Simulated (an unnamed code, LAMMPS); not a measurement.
# Amorphous polyacrylonitrile (as short chains C14N4H18) at 540 K (108 atoms): support functions against a reference, part 2 of 2

Wanted: errors and times of a linear-scaling basis for amorphous polyacrylonitrile (as short chains C14N4H18) at 540 K (108 atoms). A setting counts as converged where the r.m.s. difference of forces stays under 1 % of the r.m.s. force.

unnamed code; Kohn-Sham DFT, PBE+D3(BJ), PAW (set soft_2), plane waves.

The cell: 42 C, 12 N and 54 H. The network of contacts between molecules at the start is that of the classical potential that made the cell. The density was typed from a rule of thumb and may lie off the real one at this temperature. The Brillouin zone is sampled at Γ only, in a cell whose shortest periodic width is 11 Å.

So far. Step 12 (Support functions medium, radius 5.25 Å): Forces differ from the reference by 6.4 meV/Å r.m.s., 0.58 % of their size, within a tolerance of 1 %; the energy by -3.6 meV/atom. It took 3.5 min and 14 cycles; the reference's time can't be set against it, since the two runs asked for unlike analyses. Step 14 (A repeat): Forces differ from the reference by 0.001 meV/Å r.m.s., 1.0e-4 % of their size.

### Step 16. The reference in detail

The comparisons rest on this run, so its electronic structure is set out here.

Neighbours are counted within 1.34 Å (H-C), 1.85 Å (C-C), 1.62 Å (C-N).

Length of the force by element and coordination:

| element | coordination | atoms | mean length of the force (eV/Å) | spread | least | most |
| --- | --- | --- | --- | --- | --- | --- |
| C | all | 42 | 2.05 | 0.871 | 0.570 | 4.32 |
| C | 2 | 12 | 2.03 | 0.964 | 0.701 | 4.32 |
| C | 4 | 30 | 2.06 | 0.830 | 0.570 | 3.73 |
| H | all | 54 | 1.30 | 0.917 | 0.142 | 5.11 |
| N | all | 12 | 1.68 | 1.24 | 0.276 | 5.38 |

Intrinsic-atomic-orbital charges by element and coordination:

| element | coordination | atoms | mean charge (e) | spread | least | most |
| --- | --- | --- | --- | --- | --- | --- |
| C | all | 42 | -0.174 | 0.230 | -0.574 | 0.167 |
| C | 2 | 12 | 0.149 | 0.0108 | 0.122 | 0.167 |
| C | 4 | 30 | -0.303 | 0.125 | -0.574 | -0.159 |
| H | all | 54 | 0.195 | 0.0197 | 0.158 | 0.251 |
| N | all | 12 | -0.267 | 0.0141 | -0.291 | -0.239 |

Density of states as counts of states in windows of 1 eV (from the Fermi level), total and the larger projections:

| from (eV) | to (eV) | total | C p | N p | H s | C s |
| --- | --- | --- | --- | --- | --- | --- |
| -10 | -9 | 7.5 | 2.6 | 0.0 | 1.6 | 3.1 |
| -9 | -8 | 13.6 | 5.8 | 0.0 | 2.6 | 4.7 |
| -8 | -7 | 6.2 | 2.4 | 0.0 | 1.6 | 2.0 |
| -7 | -6 | 10.0 | 6.9 | 0.1 | 1.8 | 0.9 |
| -6 | -5 | 13.8 | 9.5 | 0.1 | 2.5 | 1.2 |
| -5 | -4 | 17.8 | 13.7 | 0.4 | 2.5 | 0.8 |
| -4 | -3 | 22.1 | 15.2 | 1.0 | 4.5 | 0.9 |
| -3 | -2 | 29.8 | 17.5 | 3.8 | 6.4 | 0.8 |
| -2 | -1 | 56.2 | 23.1 | 19.3 | 7.7 | 0.7 |
| -1 | 0 | 46.0 | 22.0 | 16.4 | 5.9 | 0.4 |
| 0 | 1 | 2.1 | 1.2 | 0.5 | 0.4 | 0.0 |
| 1 | 5 | 0.0 | 0.0 | 0.0 | 0.0 | 0.0 |

The curve was stored every 0.100 eV, coarse against its broadening of 0.08 eV, so these counts are rough.

With fixed occupations the program's Fermi level is the highest filled level; weight inside the gap is the broadening of levels at its edges.

Between -16 and -10 eV lie 57 more states.

The levels nearest the highest filled one (over half full), pooled over k-points and spins:

| level less the highest filled one (eV) | occupation |
| --- | --- |
| -0.323 | 2 |
| -0.280 | 2 |
| -0.227 | 2 |
| -0.215 | 2 |
| -0.0274 | 2 |
| 0 | 2 |
| 5.79 | 0 |
| 5.9 | 0 |
| 6.04 | 0 |
| 6.08 | 0 |
| 6.17 | 0 |
| 6.27 | 0 |

Electrostatic potential energy in the ab plane at fractional z = 0.435, with atoms of C and N and H within 0.2 Å of it. With pseudopotentials it is smooth inside the atoms' cores, unlike the true potential.

Ten even steps from '_' (-49 eV) to '@' (6 eV), each cell a mean:
```
__::##%%@@@@@@@@@@@@@@@@@@@@@@@@@@@@@@@@@@@@@@@@@@@@@@@@%%++__
..==%%@@@@@@@@@@@@@@@@@@@@@@@@@@@@@@@@@@@@@@@@@@@@@@@@@@@@##::
**--**@@@@@@@@@@@@@@@@@@@@@@@@@@@@@@@@@@@@@@@@@@@@@@@@@@@@@@%%
##--**@@@@@@@@@@@@@@@@@@@@@@@@@@@@@@@@@@@@@@@@@@@@@@@@@@@@@@@@
@@@@@@@@@@@@@@@@@@@@@@@@@@@@@@@@@@@@%%@@@@@@@@@@@@@@@@@@@@@@@@
@@@@@@@@@@@@@@@@@@@@@@@@@@@@@@@@%%**--++%%@@@@%%%%%%@@@@@@@@@@
@@@@@@@@@@@@@@@@@@@@@@@@@@@@@@%%##..____++####++::**@@@@@@@@@@
@@@@@@@@@@@@@@@@@@@@@@@@@@@@%%**++--__::**==..::**%%@@@@@@@@@@
@@@@@@@@@@@@@@@@@@@@@@@@@@%%==____==**##%%++..--##@@@@@@@@@@@@
@@@@@@@@@@@@@@@@@@@@@@@@%%++::____==%%@@@@%%++--##@@@@@@@@@@@@
@@@@@@@@@@@@@@@@@@@@@@%%--____==**%%@@@@@@@@++::##@@@@@@@@@@@@
@@@@@@@@@@@@@@@@@@@@@@%%==..::##@@@@@@@@@@@@@@%%@@@@@@@@@@@@@@
@@@@@@@@@@@@@@@@@@@@@@@@@@##%%@@@@@@@@@@@@@@@@@@@@@@@@@@@@@@@@
@@@@@@@@@@@@@@@@@@@@@@@@@@@@@@@@@@@@@@@@@@@@@@@@@@@@@@@@@@@@@@
@@@@@@@@@@@@@@@@@@@@@@@@@@@@@@@@@@@@@@@@@@@@@@@@@@@@@@@@@@@@@@
++**%%@@@@@@@@@@@@@@@@@@@@@@@@@@@@@@@@@@@@@@@@@@@@@@@@@@@@@@%%
____==@@@@@@@@@@@@@@@@@@@@@@@@@@@@@@@@@@@@@@@@@@@@@@@@@@@@@@==
____++%%@@@@@@@@@@@@@@@@@@@@@@@@@@@@@@@@@@@@@@@@@@@@@@@@@@@@++
--__::**@@@@@@@@@@@@@@@@@@@@@@@@@@@@@@@@@@@@@@@@@@@@@@@@@@@@%%
::____++%%@@@@@@@@@@@@@@@@@@@@@@@@@@@@@@@@@@@@@@@@@@@@@@@@@@%%
**====**%%@@@@@@@@@@@@@@@@@@@@@@@@@@@@@@@@@@@@@@@@@@@@@@@@@@%%
%%##::..--##@@@@@@%%**%%@@@@@@@@@@@@@@@@@@@@@@@@@@@@@@@@@@@@@@
%%**..__..##@@@@@@%%##%%@@@@@@@@@@@@@@@@@@@@@@@@@@@@@@@@@@@@%%
--++++--++%%@@@@@@@@@@@@@@@@@@@@@@@@@@@@@@@@@@@@@@@@@@@@@@##==
```
Columns run along a (10.9 Å; values clipped at the 3rd and 97th percentile), rows up along b (10.9 Å). Atoms in or near the plane, at fractional coordinates: C at (0.10, 0.06), C at (0.05, 0.19), N at (0.02, 0.29), C at (0.00, 0.96), H at (0.04, 0.86), C at (0.59, 0.71), C at (0.50, 0.61), H at (0.78, 0.72), H at (0.74, 0.57).

ELF in the ab plane at fractional z = 0.435, with atoms of C and N and H within 0.2 Å of it. It is the smooth field of the valence electrons, not physical close to the nuclei.

Values in units of 1e-1, 13 rows by 16 columns, each cell a mean:
```
4.8 5.5 1.3 0.4 0.1 0.8 0.2 0.0 0.0 0.1 0.1 0.0 0.0 0.9 4.6 4.9
9.8 9.2 1.6 0.0 0.0 0.0 0.0 0.0 0.3 0.5 0.2 0.1 0.1 0.1 1.2 5.4
6.8 5.0 0.4 0.5 0.3 0.0 0.0 0.3 3.0 5.1 2.3 1.3 5.4 3.5 0.1 2.4
0.2 0.1 0.2 0.4 0.1 0.1 1.1 2.6 5.5 3.1 6.1 6.5 9.8 7.9 0.3 0.3
0.9 0.2 0.0 0.0 0.1 1.7 5.6 6.3 6.3 6.7 6.7 6.1 7.5 3.0 0.4 1.0
1.0 0.3 0.5 0.5 0.5 6.3 7.1 6.9 6.3 4.0 2.8 9.5 9.6 2.7 0.2 0.8
0.1 0.3 4.3 5.0 0.5 6.9 8.9 7.4 5.7 1.8 0.8 6.5 6.6 1.0 0.0 0.1
5.0 2.0 1.3 1.8 0.1 1.7 5.2 5.0 2.1 0.3 0.0 0.1 0.1 0.0 1.0 4.2
8.3 7.3 1.3 1.7 3.2 0.4 0.1 0.1 0.1 0.0 0.8 2.9 0.6 0.1 4.7 8.8
6.0 7.5 2.7 3.1 4.9 0.6 0.0 0.0 0.0 0.0 0.5 1.7 0.3 0.2 3.6 7.2
5.4 5.9 3.9 0.3 0.8 1.4 0.4 0.0 0.0 0.0 0.0 0.0 0.0 0.1 1.9 6.2
6.3 6.5 5.4 1.5 5.5 9.4 6.3 0.4 0.0 0.0 0.0 0.0 0.0 0.0 0.3 1.8
7.2 5.4 5.7 2.4 3.4 8.8 5.5 0.2 0.0 0.0 0.0 0.0 0.0 0.7 3.1 4.5
```
Columns run along a (10.9 Å), rows up along b (10.9 Å). Atoms in or near the plane, at fractional coordinates: C at (0.10, 0.06), C at (0.05, 0.19), N at (0.02, 0.29), C at (0.00, 0.96), H at (0.04, 0.86), C at (0.59, 0.71), C at (0.50, 0.61), H at (0.78, 0.72), H at (0.74, 0.57).

Mean intrinsic-atomic-orbital charges: C -0.17, H +0.19, N -0.27 e.

### Step 17. Local order

These statistics describe the geometry on which the runs were made.

Density 0.938 g/cm³, 11.92 Å³ an atom.

g(r), total and by pair (bins of 0.2 Å):

| r (Å) | total | H-H | H-C | H-N | C-C | C-N | N-N |
| --- | --- | --- | --- | --- | --- | --- | --- |
| 0.90 | 0.18 | 0.00 | 0.47 | 0.00 | 0.00 | 0.00 | 0.00 |
| 1.10 | 4.58 | 0.00 | 9.77 | 0.00 | 0.00 | 8.95 | 0.00 |
| 1.30 | 0.00 | 0.00 | 0.00 | 0.00 | 0.00 | 0.00 | 0.00 |
| 1.50 | 1.50 | 0.29 | 0.00 | 0.00 | 9.41 | 0.00 | 0.00 |
| 1.70 | 0.66 | 2.36 | 0.00 | 0.00 | 0.44 | 0.00 | 0.00 |
| 1.90 | 0.34 | 0.81 | 0.35 | 0.00 | 0.00 | 0.00 | 0.00 |
| 2.10 | 1.58 | 0.57 | 3.71 | 0.00 | 0.00 | 0.00 | 0.00 |
| 2.30 | 0.89 | 1.31 | 1.05 | 0.30 | 0.84 | 0.00 | 0.00 |
| 2.50 | 1.39 | 1.98 | 0.83 | 0.77 | 2.90 | 0.61 | 0.00 |
| 2.70 | 1.25 | 1.21 | 1.61 | 0.97 | 0.74 | 1.15 | 0.00 |
| 2.90 | 0.99 | 0.96 | 1.25 | 1.52 | 0.54 | 0.12 | 0.00 |
| 3.10 | 0.84 | 1.21 | 0.57 | 1.56 | 0.61 | 0.61 | 0.00 |
| 3.30 | 0.83 | 0.88 | 0.54 | 1.83 | 0.70 | 1.00 | 0.69 |
| 3.50 | 1.00 | 0.52 | 1.10 | 1.82 | 0.19 | 2.23 | 1.16 |
| 3.70 | 0.81 | 0.77 | 0.46 | 1.58 | 0.43 | 2.23 | 1.01 |
| 3.90 | 0.89 | 0.97 | 0.81 | 0.73 | 0.88 | 1.12 | 1.40 |
| 4.10 | 0.79 | 0.61 | 1.00 | 0.57 | 0.45 | 1.22 | 0.86 |
| 4.30 | 0.83 | 0.74 | 0.77 | 1.42 | 0.59 | 1.09 | 0.77 |
| 4.50 | 0.84 | 0.79 | 0.73 | 0.94 | 1.09 | 0.80 | 1.72 |
| 4.70 | 0.93 | 0.98 | 0.89 | 0.82 | 0.89 | 1.24 | 0.33 |
| 4.90 | 1.11 | 1.29 | 1.01 | 1.28 | 0.99 | 1.01 | 0.89 |
| 5.10 | 1.00 | 0.92 | 1.00 | 1.10 | 0.98 | 1.17 | 0.82 |
| 5.30 | 0.88 | 0.88 | 0.80 | 1.16 | 0.87 | 0.94 | 0.76 |

Bonds by pair of elements; cutoffs follow the first minimum of g(r), held within bounds set by covalent radii, and pairs that aren't listed don't count as bonded:

| pair A-B | cutoff (Å) | bonds | mean length (Å) | spread (Å) | shortest (Å) | B about A | A about B |
| --- | --- | --- | --- | --- | --- | --- | --- |
| H-C | 1.34 | 54 | 1.09 | 0.04 | 0.989 | 1 | 1.29 |
| C-C | 1.85 | 39 | 1.51 | 0.046 | 1.42 | 1.86 | 1.86 |
| C-N | 1.62 | 12 | 1.16 | 0.017 | 1.12 | 0.286 | 1 |

How many atoms have how many bonded neighbours:

| element | mean | 1 | 2 | 4 |
| --- | --- | --- | --- | --- |
| C | 3.43 | 0 | 12 | 30 |
| H | 1 | 54 | 0 | 0 |
| N | 1 | 12 | 0 | 0 |

Counting bonds as in the table, 71 % of C atoms have 4, all H atoms have 1 and all N atoms have 1 bonded neighbour.

Local excerpt of 13 atoms (numbers count through the whole input) about N89, which bears the longest force; x, y, z are measured from there.

| atom | x | y | z | distance (Å) | bonds | intrinsic-atomic-orbital charge (e) | Fx | Fy | Fz (eV/Å) |
| --- | --- | --- | --- | --- | --- | --- | --- | --- | --- |
| N89 | 0.00 | 0.00 | 0.00 | 0.00 | 1 | -0.28 | 1.02 | 4.88 | -2.02 |
| C88 | -0.18 | -0.99 | 0.50 | 1.12 | 2 | 0.16 | -0.88 | -4.06 | 1.20 |
| C87 | -0.52 | -2.31 | 0.95 | 2.55 | 4 | -0.18 | 0.00 | -0.52 | 0.23 |
| H71 | -1.65 | 1.29 | -1.79 | 2.76 | 1 | 0.17 | -0.76 | 2.20 | -0.07 |
| H33 | 1.39 | 2.03 | 1.26 | 2.76 | 1 | 0.21 | -0.37 | 0.04 | 0.50 |
| H101 | -2.62 | -1.05 | -0.28 | 2.83 | 1 | 0.21 | 0.81 | 0.43 | -1.18 |
| H34 | 1.30 | 0.10 | 2.63 | 2.94 | 1 | 0.17 | 1.07 | 0.40 | 0.82 |
| H105 | -0.72 | -2.94 | 0.05 | 3.03 | 1 | 0.22 | -0.62 | 0.48 | 0.44 |
| H69 | -0.55 | 3.17 | -0.83 | 3.32 | 1 | 0.22 | 1.04 | 0.91 | -0.82 |
| H102 | -2.52 | -0.51 | 2.12 | 3.34 | 1 | 0.23 | -0.82 | 1.90 | -0.09 |
| C90 | 0.68 | -2.95 | 1.58 | 3.42 | 4 | -0.45 | 2.49 | -1.83 | 1.59 |
| C86 | -1.63 | -2.25 | 2.03 | 3.45 | 4 | -0.30 | -0.79 | -2.04 | -1.42 |
| H107 | 0.99 | -2.36 | 2.47 | 3.56 | 1 | 0.16 | 0.14 | 0.25 | -0.29 |

The column of bonds counts only the pairs H-C within 1.34 Å, C-C within 1.85 Å, C-N within 1.62 Å; other neighbours, such as metal atoms beside each other in a compound, aren't counted, and periodic images can show an atom twice.

### Step 18. Outcome

```yaml
free_energy_per_atom: -148.1885 eV/atom
pressure: 1.669 GPa
r_m_s_force_component: 1.107 eV/Å
spacing_of_highest_filled_and_lowest_empty_level: 5.788 eV
wall_time_of_the_11_dft_runs: 16 min
```

**Reading.** Against plane waves at 420 eV, the forces differ by 6.5 meV/Å (0.58 %) with support functions medium. At 108 atoms the fastest of the runs at a preset level, support functions low, takes roughly 4.3 times the time of plane waves (whose run also made extra analyses, so the like-for-like ratio is larger), in 12 SCF cycles against 10. Differences between support functions and plane waves include what basis error the plane-wave run still has. The force difference hardly changes among these support-function runs, which points to the basis of the plane-wave reference as its main source. As the radius goes from 3.39 to 5.25 Å, the force difference goes from 6.5 to 6.4 meV/Å, and the time from 51 s to 3.5 min.

Between filled and empty levels lie 5.79 eV (at Γ alone); a semilocal functional tends to put such gaps too low. In a disordered cell it changes from sample to sample, and tail or defect levels can set it. Counting bonds as in the table, 71 % of C atoms have 4, all H atoms have 1 and all N atoms have 1 bonded neighbour.

**Limits.** The force components of 1.1 eV/Å r.m.s. come partly from thermal motion and partly from the difference between the classical potential and DFT, above all in bond lengths inside molecules. The pressure of 1.7 GPa is that of one thermal frame, in which the classical model's bond lengths enter as well as the volume, without the kinetic term and with the strain of bonds inside molecules.

Measured cost of this study's runs, whether or not they are used above (H9C7N2, 108 atoms), on shared hosts:

| program | run | level | k-mesh | cutoff | hardware | runs | wall time |
| --- | --- | --- | --- | --- | --- | --- | --- |
| unnamed code | SCF and DOS | PBE+D3(BJ) | 1×1×1 | 420 eV | 4 threads of Arm Neoverse V2 | 2 | 11 to 12 s each |
| unnamed code | SCF | PBE+D3(BJ), medium-accuracy support functions | 1×1×1 | 420 eV | 4 threads of Arm Neoverse V2 | 7 | 51 s to 3.5 min each |
| unnamed code | SCF | PBE+D3(BJ), low-accuracy support functions | 1×1×1 | 420 eV | 4 threads of Arm Neoverse V2 | 1 | 51 s |
| unnamed code | SCF | PBE+D3(BJ), high-accuracy support functions | 1×1×1 | 420 eV | 4 threads of Arm Neoverse V2 | 1 | 3.7 min |

[Logs are printed without paths, hosts, clocks, repeated set-up lines and the standing remarks that a program may print on its own settings, such as how far it seeks lower states.]

[Hosts, paths, dates, database ids (printed as entryN), source tags and the programs' standing remarks are cut or masked in the printed files.]
